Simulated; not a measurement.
## GeS2 monolayer (2H): modes against uniaxial strain along a, the zigzag direction, with the width clamped

Aim: how do the optical modes of GeS2 monolayer (2H) shift and split under this strain?

Calculated with an electronic-structure code; DFT PBE, scalar-relativistic, plane waves, PAW; PAW set soft_1.

## 1. Set-up

The cell holds 3 atoms: 1 Ge and 2 S. Its edges and angles: a = 3.470 Å, b = 3.470 Å, c = 30.000 Å, α = 90.0°, β = 90.0°, γ = 120.0°. Vacuum lies along c. The height across the vacuum is the one that the program set for its solve, not the one typed.

## 2. Relaxation

The cell and atoms are relaxed, since residual forces and stress would shift the frequencies. The program lengthens the typed cell of 20.0 Å along the normal to 30.0 Å, as its cut-off of the electrostatics needs, and moves no atom.

The input, input.yaml:

```yaml
crystal:
  lattice:
    - [3.47, 0.0, 0.0]
    - [-1.735, 3.00511, 0.0]
    - [0.0, 0.0, 20.0]
  atoms:
    - { symbol: Ge, position: [0.333333, 0.666667, 0.5] }
    - { symbol: S, position: [0.666667, 0.333333, 0.5775] }
    - { symbol: S, position: [0.666667, 0.333333, 0.4225] }
  periodic: [true, true, false]
kpoints:
  mp_grid: { grid: [15, 15, 1] }
hamiltonian:
  xc: pbe
  pseudopotentials: { kind: paw, paw: { folder: soft_1 } }
scf:
  occupations: { method: gaussian, width: 0.1 }
output:
  forces: true
  stress: true
  eigenvalues: true
  write_density: true
  write_potential: true
  elf: true
  volumetric_format: npy
relax:
  adjacent_minimum: "off"
  f_tol: 0.005
  max_steps: 80
  cell: { stress_2d_tol: 0.02 }
```

Command:

```sh
dft run input.yaml --threads 4 --pin off --max-ram 16384MiB --backend cpu --events-out ev --progress --plain --runs-dir out
```

Numbers of over 12 decimals in the logs are rounded to 6 here.

Output:

```text
Warning: crystal.periodic: the lattice vector that does not repeat stood 0.000° off the slab's normal, 20.000 Å along it as the deck builds it. The run solves the slab on a vector along the normal, 30.000 Å long, with every atom where it was (on the deck's vector they left 16.90 Å outside them, and the widest stretch free of ions among them is 1.55 Å). A fractional position that the run reports is one of the run's ce [...]
Warning: the atoms were moved onto the symmetric positions of the space group found under crystal.symmetry.tolerance 1.0e-5 (fractional; no operation is sought that the atoms, as they stand in a round, miss by more than twice it, and no atom is moved by as much as it), and the run uses the moved positions. Before a round's move an operation carried an atom to 4.63e-6 Å from where it should land, the largest such dist [...]
crystal.periodic: the lattice vector that does not repeat stood 0.000° off the slab's normal, 20.000 Å along it as the deck builds it. The run solves the slab on a vector along the normal, 30.000 Å long, with every atom where it was (on the deck's vector they left 16.90 Å outside them, and the widest stretch free of ions among them is 1.55 Å). A fractional position that the run reports is one of the run's cell, which [...]
Engine: dft, aarch64-unknown-linux-gnu
Pseudopotentials: kind: paw
Pseudopotential: Ge, paw, valence charge 14, recommended cutoff 420 eV (normal), soft_1/Ge.paw
Pseudopotential: S, paw, valence charge 6, recommended cutoff 420 eV (normal), soft_1/S.paw
Functional definition: PBE
  parameter kappa = 0.804
  parameter beta = 0.066725
  exchange = pbe_x(kappa = kappa, mu = beta*pi^2/3)
  correlation = pbe_c(beta = beta)
Crystal: 3 atoms, lattice volume = 312.832 Å³
Basis set: ecut = 420 eV, 6083 PW (Γ), exchange–correlation on 48×48×432 points (8 copies of the dense FFT grid, shifted against one another)
Bands: 17, of which v1, the nominal top of the filled ones, is band 13 counted from 1 (12 counted from 0)
Symmetry: 12 space group operations
Space group: P-6m2 (ITA 187), of the structure as read, at distance tolerance 6.8e-5 Å
k-points: 27 of 225 (time reversal used)
Non-local potential: Ge, projectors of the file, l = 0: 2, l = 1: 2, l = 2: 3, l = 3: 1
Non-local potential: S, projectors of the file, l = 0: 2, l = 1: 2, l = 2: 1
PAW form: soft (Blöchl's): semilocal exchange-correlation on the pseudo side does not see the compensation charge
PAW one-centre angular grid: Ge, 590 points (default); XC on 64 Gauss nodes
PAW one-centre angular grid: S, 110 points (default); XC on 64 Gauss nodes
Initial density: superposition of atomic densities (neutral atoms: chi_scale 0, normalization atom)
Initial wavefunctions: pseudopotential atomic-orbital guess
Functional: x = pbe(κ = 0.804, μ = 0.219515), c = pbe(β = 0.066725)
SCF iter   1: F=—  HF=-6098.987786 eV  |F-HF|=—  |Δ(HF+E_count)|=         —  Δρ=1.99e-2  dr2=1.62e0  ethr=3.10e-3  ⟨swp⟩=13.7  Hψ=4167  notcnv=0
preconditioner: auto → LDOS  [insulator: Δε(μ)=0.178 eV  Ē_g=9.449 eV  σ=0.100 eV  W_gap=0.79  n_scr=16 (ndim 8)  ℏωp=8.4 eV  f_vac=0.763  D(μ)=0.24/eV (n_scr^D=2)  ε∞_Penn≈1.8  β→1.0]
SCF iter   2: F=—  HF=-6099.309147 eV  |F-HF|=—  |Δ(HF+E_count)|=   3.21e-1  Δρ=1.83e-2  dr2=2.90e0  ethr=3.10e-3  ⟨swp⟩=5.1  Hψ=1514  notcnv=0
SCF iter   3: F=—  HF=-6098.577979 eV  |F-HF|=—  |Δ(HF+E_count)|=   7.31e-1  Δρ=2.41e-3  dr2=1.47e-2  ethr=3.10e-3  ⟨swp⟩=5.0  Hψ=1513  notcnv=0
SCF iter   4: F=—  HF=-6098.579942 eV  |F-HF|=—  |Δ(HF+E_count)|=   1.96e-3  Δρ=5.92e-4  dr2=2.66e-3  ethr=5.65e-5  ⟨swp⟩=2.7  Hψ=998  notcnv=0
SCF iter   5: F=—  HF=-6098.579320 eV  |F-HF|=—  |Δ(HF+E_count)|=   6.21e-4  Δρ=1.12e-4  dr2=2.95e-5  ethr=1.02e-5  ⟨swp⟩=2.6  Hψ=880  notcnv=0
SCF iter   6: F=—  HF=-6098.579422 eV  |F-HF|=—  |Δ(HF+E_count)|=   1.02e-4  Δρ=3.68e-5  dr2=3.37e-6  ethr=1.14e-7  ⟨swp⟩=4.0  Hψ=1145  notcnv=0
SCF iter   7: F=—  HF=-6098.579427 eV  |F-HF|=—  |Δ(HF+E_count)|=   4.45e-6  Δρ=8.60e-6  dr2=3.55e-7  ethr=1.30e-8  ⟨swp⟩=2.4  Hψ=868  notcnv=0
SCF iter   8: F=-6098.579427 eV  HF=-6098.579427 eV  |F-HF|=1.73e-7  |Δ(HF+E_count)|=   4.49e-7  Δρ=1.72e-6  dr2=7.09e-9  ethr=3.85e-10  ⟨swp⟩=21.2  Hψ=5733  notcnv=0
SCF 1 converged in 8 iterations: F = -6098.579427 eV  dr2 = 7.09e-9
  greatest PAW one-centre occupation: 0.999 electrons in one spin orbital (limit 2), on the Ge atom at site 0 (counted from 0), in its partial waves of l = 2
relax step   1: F+E_penalty+E_count = -6098.57942742 eV  Δ(F+E_penalty+E_count) = +0.000e0 eV  max|allowed force component| = 2.683e-1 eV/Å  Δτ_max = 0.0000 Å  P = -2.793 N/m  Ω = 312.832 Å³  fix = [c, alpha, beta]  reactions: c -0.000 N/m  (8 SCF iters, dr2 threshold 1.00e-7 eV, accepted)
Crystal: 3 atoms, lattice volume = 299.596 Å³
Basis set: ecut = 420 eV, 5909 PW (Γ), exchange–correlation on 48×48×432 points (8 copies of the dense FFT grid, shifted against one another)
Initial density: handed on by an earlier stage of this run
Initial wavefunctions: those handed on with the density
iter 1 solved again at ethr=1.85e-5 eV; its pass at ethr=3.10e-3 eV (dr2=4.81e-3 eV) is discarded
SCF iter   1: F=—  HF=-6098.626426 eV  |F-HF|=—  |Δ(HF+E_count)|=         —  Δρ=9.41e-4  dr2=5.89e-3  ethr=1.85e-5  ⟨swp⟩=3.7  Hψ=4314  notcnv=0
preconditioner: auto → LDOS  [metal: Δε(μ)=0.080 eV  Ē_g=9.385 eV  σ=0.100 eV  W_gap=0.38  n_scr=16 (ndim 8)  ℏωp=8.6 eV  f_vac=0.765  D(μ)=1.22/eV (n_scr^D=8)  β→1.0]
SCF iter   2: F=—  HF=-6098.626089 eV  |F-HF|=—  |Δ(HF+E_count)|=   3.38e-4  Δρ=7.51e-4  dr2=5.05e-3  ethr=1.85e-5  ⟨swp⟩=4.0  Hψ=1063  notcnv=0
SCF iter   3: F=—  HF=-6098.624934 eV  |F-HF|=—  |Δ(HF+E_count)|=   1.16e-3  Δρ=1.12e-4  dr2=9.66e-5  ethr=1.85e-5  ⟨swp⟩=3.0  Hψ=721  notcnv=0
SCF iter   4: F=—  HF=-6098.624968 eV  |F-HF|=—  |Δ(HF+E_count)|=   3.45e-5  Δρ=2.82e-5  dr2=2.13e-6  ethr=3.72e-7  ⟨swp⟩=3.7  Hψ=1103  notcnv=0
SCF iter   5: F=—  HF=-6098.624969 eV  |F-HF|=—  |Δ(HF+E_count)|=   4.89e-7  Δρ=1.14e-5  dr2=4.03e-7  ethr=1.15e-9  ⟨swp⟩=21.2  Hψ=6479  notcnv=0
SCF iter   6: F=-6098.624969 eV  HF=-6098.624969 eV  |F-HF|=1.37e-7  |Δ(HF+E_count)|=   7.21e-7  Δρ=2.81e-6  dr2=1.77e-8  ethr=1.15e-9  ⟨swp⟩=14.6  Hψ=4602  notcnv=0
SCF 2 converged in 6 iterations: F = -6098.624969 eV  dr2 = 1.77e-8
relax step   2: F+E_penalty+E_count = -6098.62496938 eV  Δ(F+E_penalty+E_count) = -4.554e-2 eV  max|allowed force component| = 2.652e-1 eV/Å  Δτ_max = 0.0023 Å  P = -0.491 N/m  Ω = 299.596 Å³  energy of the carried Pulay correction = +4.088e-4 eV  fix = [c, alpha, beta]  reactions: c -0.000 N/m  (6 SCF iters, dr2 threshold 3.00e-7 eV, accepted)
Crystal: 3 atoms, lattice volume = 297.209 Å³
Basis set: ecut = 420 eV, 5825 PW (Γ), exchange–correlation on 48×48×432 points (8 copies of the dense FFT grid, shifted against one another)
iter 1 solved again at ethr=4.10e-5 eV; its pass at ethr=3.10e-3 eV (dr2=1.07e-2 eV) is discarded
SCF iter   1: F=—  HF=-6098.592570 eV  |F-HF|=—  |Δ(HF+E_count)|=         —  Δρ=2.15e-3  dr2=1.02e-2  ethr=4.10e-5  ⟨swp⟩=3.1  Hψ=3961  notcnv=0
preconditioner: auto → LDOS  [metal: Δε(μ)=0.052 eV  Ē_g=9.659 eV  σ=0.100 eV  W_gap=0.27  n_scr=16 (ndim 8)  ℏωp=8.6 eV  f_vac=0.770  D(μ)=0.77/eV (n_scr^D=6)  β→1.0]
SCF iter   2: F=—  HF=-6098.590740 eV  |F-HF|=—  |Δ(HF+E_count)|=   1.83e-3  Δρ=6.95e-4  dr2=1.91e-3  ethr=3.91e-5  ⟨swp⟩=2.0  Hψ=674  notcnv=0
SCF iter   3: F=—  HF=-6098.590218 eV  |F-HF|=—  |Δ(HF+E_count)|=   5.22e-4  Δρ=1.59e-4  dr2=2.06e-4  ethr=7.36e-6  ⟨swp⟩=3.3  Hψ=880  notcnv=0
SCF iter   4: F=—  HF=-6098.590205 eV  |F-HF|=—  |Δ(HF+E_count)|=   1.38e-5  Δρ=3.86e-5  dr2=1.15e-5  ethr=7.94e-7  ⟨swp⟩=2.9  Hψ=771  notcnv=0
SCF iter   5: F=—  HF=-6098.590203 eV  |F-HF|=—  |Δ(HF+E_count)|=   1.56e-6  Δρ=9.03e-6  dr2=3.09e-7  ethr=4.44e-8  ⟨swp⟩=3.3  Hψ=916  notcnv=0
SCF iter   6: F=-6098.590203 eV  HF=-6098.590203 eV  |F-HF|=7.88e-8  |Δ(HF+E_count)|=   1.77e-7  Δρ=2.84e-6  dr2=2.24e-8  ethr=1.15e-9  ⟨swp⟩=20.0  Hψ=5610  notcnv=0
SCF 3 converged in 6 iterations: F = -6098.590203 eV  dr2 = 2.24e-8
relax step   3: F+E_penalty+E_count = -6098.59020332 eV  Δ(F+E_penalty+E_count) = +3.477e-2 eV  max|allowed force component| = 8.606e-1 eV/Å  Δτ_max = 0.0668 Å  P = +0.317 N/m  Ω = 297.209 Å³  energy of the carried Pulay correction = +4.844e-4 eV  fix = [c, alpha, beta]  (6 SCF iters, dr2 threshold 3.00e-7 eV, rejected (line search))
[...]
relax step   4: F+E_penalty+E_count = -6098.63073574 eV  Δ(F+E_penalty+E_count) = -5.766e-3 eV  max|allowed force component| = 3.584e-2 eV/Å  Δτ_max = 0.0152 Å  P = +0.028 N/m  Ω = 297.378 Å³  energy of the carried Pulay correction = +4.790e-4 eV  fix = [c, alpha, beta]  reactions: c +0.000 N/m  (10 SCF iters, accepted)
[...]
relax step   5: F+E_penalty+E_count = -6098.63082254 eV  Δ(F+E_penalty+E_count) = -8.680e-5 eV  max|allowed force component| = 6.415e-4 eV/Å  Δτ_max = 0.0025 Å  P = -0.001 N/m  Ω = 297.582 Å³  energy of the carried Pulay correction = +4.725e-4 eV  fix = [c, alpha, beta]  reactions: c -0.000 N/m  (4 SCF iters, dr2 threshold 8.03e-8 eV, accepted)
Initial wavefunctions: pseudopotential atomic-orbital guess (no wavefunctions were taken with the density)
iter 1 solved again at ethr=1.09e-6 eV; its pass at ethr=3.10e-3 eV (dr2=2.83e-4 eV) is discarded
SCF iter   1: F=—  HF=-6098.630350 eV  |F-HF|=—  |Δ(HF+E_count)|=         —  Δρ=1.44e-5  dr2=2.12e-7  ethr=1.09e-6  ⟨swp⟩=4.9  Hψ=5986  notcnv=0
eigensolver tolerance schedule: the retry pair's looser diagonalisation over-reported the residual by 1332.11 of it (diagonalisation noise at 0.88 of the residual, at the tolerance the schedule requests for it); recorded, not acted on — ethr = c·dr2/N_el stays at c = 1.0e-1
SCF iter   2: F=—  HF=-6098.630364 eV  |F-HF|=—  |Δ(HF+E_count)|=   1.43e-5  Δρ=6.36e-6  dr2=3.14e-7  ethr=8.17e-10  ⟨swp⟩=5.0  Hψ=1557  notcnv=0
SCF iter   3: F=—  HF=-6098.630364 eV  |F-HF|=—  |Δ(HF+E_count)|=   8.23e-8  Δρ=1.89e-6  dr2=1.67e-8  ethr=8.17e-10  ⟨swp⟩=2.6  Hψ=869  notcnv=0
SCF iter   4: F=—  HF=-6098.630364 eV  |F-HF|=—  |Δ(HF+E_count)|=   5.08e-9  Δρ=5.03e-7  dr2=2.04e-9  ethr=6.44e-11  ⟨swp⟩=3.0  Hψ=992  notcnv=0
SCF iter   5: F=—  HF=-6098.630364 eV  |F-HF|=—  |Δ(HF+E_count)|=   5.26e-9  Δρ=9.56e-8  dr2=1.51e-11  ethr=7.85e-12  ⟨swp⟩=3.2  Hψ=865  notcnv=0
SCF iter   6: F=-6098.630364 eV  HF=-6098.630364 eV  |F-HF|=2.91e-10  |Δ(HF+E_count)|=   1.15e-9  Δρ=2.12e-8  dr2=8.58e-13  ethr=1.00e-12  ⟨swp⟩=14.5  Hψ=4010  notcnv=0
SCF 6 converged in 6 iterations: F = -6098.630364 eV  dr2 = 8.58e-13
relax step   6: F+E_penalty+E_count = -6098.63036435 eV  Δ(F+E_penalty+E_count) = +4.582e-4 eV  max|allowed force component| = 9.895e-4 eV/Å  Δτ_max = 0.0000 Å  P = -0.002 N/m  Ω = 297.582 Å³  fix = [c, alpha, beta]  reactions: c -0.000 N/m  stress off target by 2.19e-3 N/m on what of the cell is left free  SCF on the basis re-selected at this cell (its energy is not comparable with the rows above)  (6 SCF iters)
basis re-selected at this cell: Δ(F+E_penalty+E_count) = +4.582e-4 eV, ΔP = -0.001 N/m vs the last step (what re-selecting the basis moved, of the pressure what is left beyond the Pulay correction that the steps carried, after the strain that the cell walked since its last selection, with what the two solves' SCF thresholds leave and, on support functions, any second-order correction that the steps lacked; it is no m [...]
SCF converged after 6 iterations
Free energy (F): -6098.630364 eV
Harris-Foulkes:  -6098.630364 eV  (|F-HF|=2.91e-10)
Internal energy: -6098.624925 eV  (E = F + TS)
E sigma→0 (E₀):  -6098.627645 eV
Entropy (-TS):   -0.005439 eV (-1.813 meV/atom)
Fermi energy:    -5.974376 eV
--- Per-component energies (eV) ---
  E_band       = -499.193833
  E_kinetic    = 301.590136
  E_local      = -40448.389988  (includes V_loc(G=0)·N_el)
  E_nonlocal   = 289.451326
  E_hartree    = 19950.752236
  E_xc         = -246.971395
  E_vxc        = -227.365650  (∫ρ·V_xc dr)
  E_paw        = -3233.424475  (= ΣΔE_a)
  E_vpaw       = -315.984187  (= ΣTr[D̂ρ^β])
  E_aug_tail   = 0.000016  (compensation charges beyond the density's cutoff)
  E_ewald      = 17288.367218
  E_smearing   = -0.005439  (= −TS)
  E_closure    = -0.000000  (closes the sum)
  Σ components = -6098.630364   (vs F -6098.630364, Δ=0.00e0)
--- Forces (eV/Å), atoms counted from 1 ---
  atom   1  Ge    -0.00000000     0.00000000     0.00000000
  atom   2  S      0.00000000     0.00000000     0.00098954
  atom   3  S      0.00000000     0.00000000    -0.00098954
  max |Σ_I F_I| component: 7.86e-17 eV/Å
--- 2D stress c σ (N/m, compression-positive) ---
       -0.002185       0.000000       0.000000
        0.000000      -0.002185       0.000000
        0.000000       0.000000       0.000000
  P = ½ c Tr σ = -0.0022 N/m
--- Band table (eV; the first three rows and the last of 27) ---
  k-point 0: bands = [... 9 lower, -6.9807, -6.9807, -5.8632, -5.8632, -5.0447, -1.7091, -1.7091, -1.1777]
  k-point 1: bands = [... 9 lower, -7.5368, -7.0925, -6.1749, -5.9150, -4.6866, -1.8771 (-1.8771°), -1.5774, -0.9458]
  k-point 2: bands = [... 9 lower, -8.0027, -7.3785, -6.8676, -6.0556, -4.3319, -2.1501, -1.2623, -0.5124]
  k-point 26: bands = [... 9 lower, -10.4705, -9.7673, -8.9382, -6.3408, -5.1439, -3.3947, 0.1104, 1.0132]
  ° read free of the cell's end (the report's vacuum.weakly_bound_levels)
--- Relaxed structure (5 steps of the walk, 4 accepted, 1 SCFs on fresh bases) ---
  F+E_penalty+E_count = -6098.63036435 eV   max|allowed force component| = 9.895e-4 eV/Å   (the final SCF, on the basis selected at the relaxed cell)
  cell:  # Å, volume = 297.5819 Å³
    - [3.384366, 0, 0.0]
    - [-1.692183, 2.930947, 0.0]
    - [0.0, 0.0, 30.0]
  atoms:
    - { symbol: Ge, position: [0.333333, 0.666667, 0.333333] }
    - { symbol: S, position: [0.666667, 0.333333, 0.384487] }
    - { symbol: S, position: [0.666667, 0.333333, 0.282180] }
```

Elapsed: 31 s, on 4 threads of Arm Neoverse V1, shared host; peak memory 0.62 GiB.

Relaxation path:

| step | energy less that of the first step (eV) | largest force component (eV/Å) | volume (Å³) |
| --- | --- | --- | --- |
| 1 | 0.0000 | 0.2683 | 312.83 |
| 2 | -0.0455 | 0.2652 | 299.60 |
| 3 | -0.0108 | 0.8606 | 297.21 |
| 4 | -0.0513 | 0.0358 | 297.38 |
| 5 | -0.0514 | 0.0006 | 297.58 |
| 6* | -0.0509 | 0.0010 | 297.58 |

Relaxation steps marked * repeat the geometry before them on a plane-wave basis chosen anew for their cell, so energy and pressure can jump there. Relaxation step 3 was tried and not accepted.

Forces are held to the 12 operations that the run works with; a distortion that breaks them can't arise in this run.

| cell as run | before | after | change |
| --- | --- | --- | --- |
| a (Å) | 3.470 | 3.384 | -2.5 % |
| b (Å) | 3.470 | 3.384 | -2.5 % |

The atoms that moved most (Å, along periodic axes as changes of fractional coordinates times the final cell, across vacuum about the mean position):

| atom | dx | dy | dz | length |
| --- | --- | --- | --- | --- |
| S2 | 0.000 | 0.000 | -0.015 | 0.015 |
| S3 | 0.000 | 0.000 | 0.015 | 0.015 |

The relaxed structure:

```xyz
3
Lattice="3.3844 0.0000 0.0000 -1.6922 2.9309 0.0000 0.0000 0.0000 30.0000" Properties=species:S:1:pos:R:3
Ge    0.0000    1.9540   10.0000
S     1.6922    0.9770   11.5346
S     1.6922    0.9770    8.4654
```

This step gave:

- gap on the k-mesh: 0 eV
- area per atom: 3.306 Å²

Electrostatic potential energy in the ac plane at fractional y = 0.333, with atoms of S within 0.2 Å of it. With pseudopotentials it is smooth inside the atoms' cores, unlike the true potential.

Ten even steps from '0' (-32 eV) to '9' (0 eV), each cell a mean:
```
99999999999999999
99999999999999999
99999999999999999
99999999999999999
99999999999999999
99999999999999999
99999999999999999
99999999999999999
99999999999999999
99999999999999999
99999999999999999
99999999999999999
99999999999999999
99999999999999999
89999885200000036
77666777655445677
77777777543333467
89999986321111247
99999999999999999
99999999999999999
99999999999999999
99999999999999999
99999999999999999
99999999999999999
```
Columns run along a (3.4 Å; values clipped at the 3rd and 97th percentile), rows up along c (30.0 Å). Atoms in or near the plane, at fractional coordinates: S at (0.67, 0.38), S at (0.67, 0.28).

Valence density in the ac plane at fractional y = 0.333, with atoms of S within 0.2 Å of it. It is the smooth field of the valence electrons, not physical close to the nuclei.

Values in units of 1e-1 e/Å³, 24 rows by 14 columns, each cell a mean:
```
0.0 0.0 0.0 0.0 0.0 0.0 0.0 0.0 0.0 0.0 0.0 0.0 0.0 0.0
0.0 0.0 0.0 0.0 0.0 0.0 0.0 0.0 0.0 0.0 0.0 0.0 0.0 0.0
0.0 0.0 0.0 0.0 0.0 0.0 0.0 0.0 0.0 0.0 0.0 0.0 0.0 0.0
0.0 0.0 0.0 0.0 0.0 0.0 0.0 0.0 0.0 0.0 0.0 0.0 0.0 0.0
0.0 0.0 0.0 0.0 0.0 0.0 0.0 0.0 0.0 0.0 0.0 0.0 0.0 0.0
0.0 0.0 0.0 0.0 0.0 0.0 0.0 0.0 0.0 0.0 0.0 0.0 0.0 0.0
0.0 0.0 0.0 0.0 0.0 0.0 0.0 0.0 0.0 0.0 0.0 0.0 0.0 0.0
0.0 0.0 0.0 0.0 0.0 0.0 0.0 0.0 0.0 0.0 0.0 0.0 0.0 0.0
0.0 0.0 0.0 0.0 0.0 0.0 0.0 0.0 0.0 0.0 0.0 0.0 0.0 0.0
0.0 0.0 0.0 0.0 0.0 0.0 0.0 0.0 0.0 0.0 0.0 0.0 0.0 0.0
0.0 0.0 0.0 0.0 0.0 0.0 0.0 0.0 0.0 0.0 0.0 0.0 0.0 0.0
0.0 0.0 0.0 0.0 0.0 0.0 0.0 0.0 0.0 0.0 0.0 0.0 0.0 0.0
0.0 0.0 0.0 0.0 0.0 0.0 0.0 0.0 0.0 0.0 0.0 0.0 0.0 0.0
0.3 0.2 0.1 0.1 0.2 0.4 0.7 1.1 1.5 1.8 1.7 1.3 0.9 0.6
2.4 1.3 0.9 1.0 1.7 3.7 6.7 9.3 9.1 7.3 8.1 9.5 8.3 5.1
2.8 2.5 2.5 2.5 2.7 3.1 4.0 5.0 5.6 5.7 5.7 5.3 4.5 3.5
2.9 2.4 2.2 2.2 2.6 3.5 5.0 6.4 6.9 6.5 6.7 6.7 5.7 4.2
2.0 1.0 0.7 0.8 1.4 3.1 5.8 8.1 8.3 7.1 7.6 8.5 7.1 4.4
0.2 0.1 0.1 0.1 0.1 0.2 0.4 0.6 0.8 0.9 0.8 0.7 0.5 0.3
0.0 0.0 0.0 0.0 0.0 0.0 0.0 0.0 0.0 0.0 0.0 0.0 0.0 0.0
0.0 0.0 0.0 0.0 0.0 0.0 0.0 0.0 0.0 0.0 0.0 0.0 0.0 0.0
0.0 0.0 0.0 0.0 0.0 0.0 0.0 0.0 0.0 0.0 0.0 0.0 0.0 0.0
0.0 0.0 0.0 0.0 0.0 0.0 0.0 0.0 0.0 0.0 0.0 0.0 0.0 0.0
0.0 0.0 0.0 0.0 0.0 0.0 0.0 0.0 0.0 0.0 0.0 0.0 0.0 0.0
```
Columns run along a (3.4 Å), rows up along c (30.0 Å). Atoms in or near the plane, at fractional coordinates: S at (0.67, 0.38), S at (0.67, 0.28).

ELF in the ac plane at fractional y = 0.333, with atoms of S within 0.2 Å of it. It is the smooth field of the valence electrons, not physical close to the nuclei.

Ten even steps from '_' (0.00) to '@' (0.85), each cell a mean:
```
__________________________________
__________________________________
__________________________________
__________________________________
__________________________________
__________________________________
__________________________________
__________________________________
__________________________________
__________________________________
__________________________________
__________________________________
____________________........______
::..______..--++##%%%%@@%%%%%%##++
##==..__..++%%@@@@%%++====**@@@@@@
++==------==++******++++++++******
++==------==**######++++++**######
##--..__..==%%@@@@%%**++**##@@@@@@
::________..::==**##########**++==
__________________________________
__________________________________
__________________________________
__________________________________
__________________________________
```
Columns run along a (3.4 Å), rows up along c (30.0 Å). Atoms in or near the plane, at fractional coordinates: S at (0.67, 0.38), S at (0.67, 0.28).

[end of part 1 of 3]

[Logs are printed without paths, hosts, clocks, repeated set-up lines and the standing remarks that a program may print on its own settings, such as how far it seeks lower states.]

[Hosts, paths, dates, database ids (printed as entryN), source tags and the programs' standing remarks are cut or masked in the printed files.]
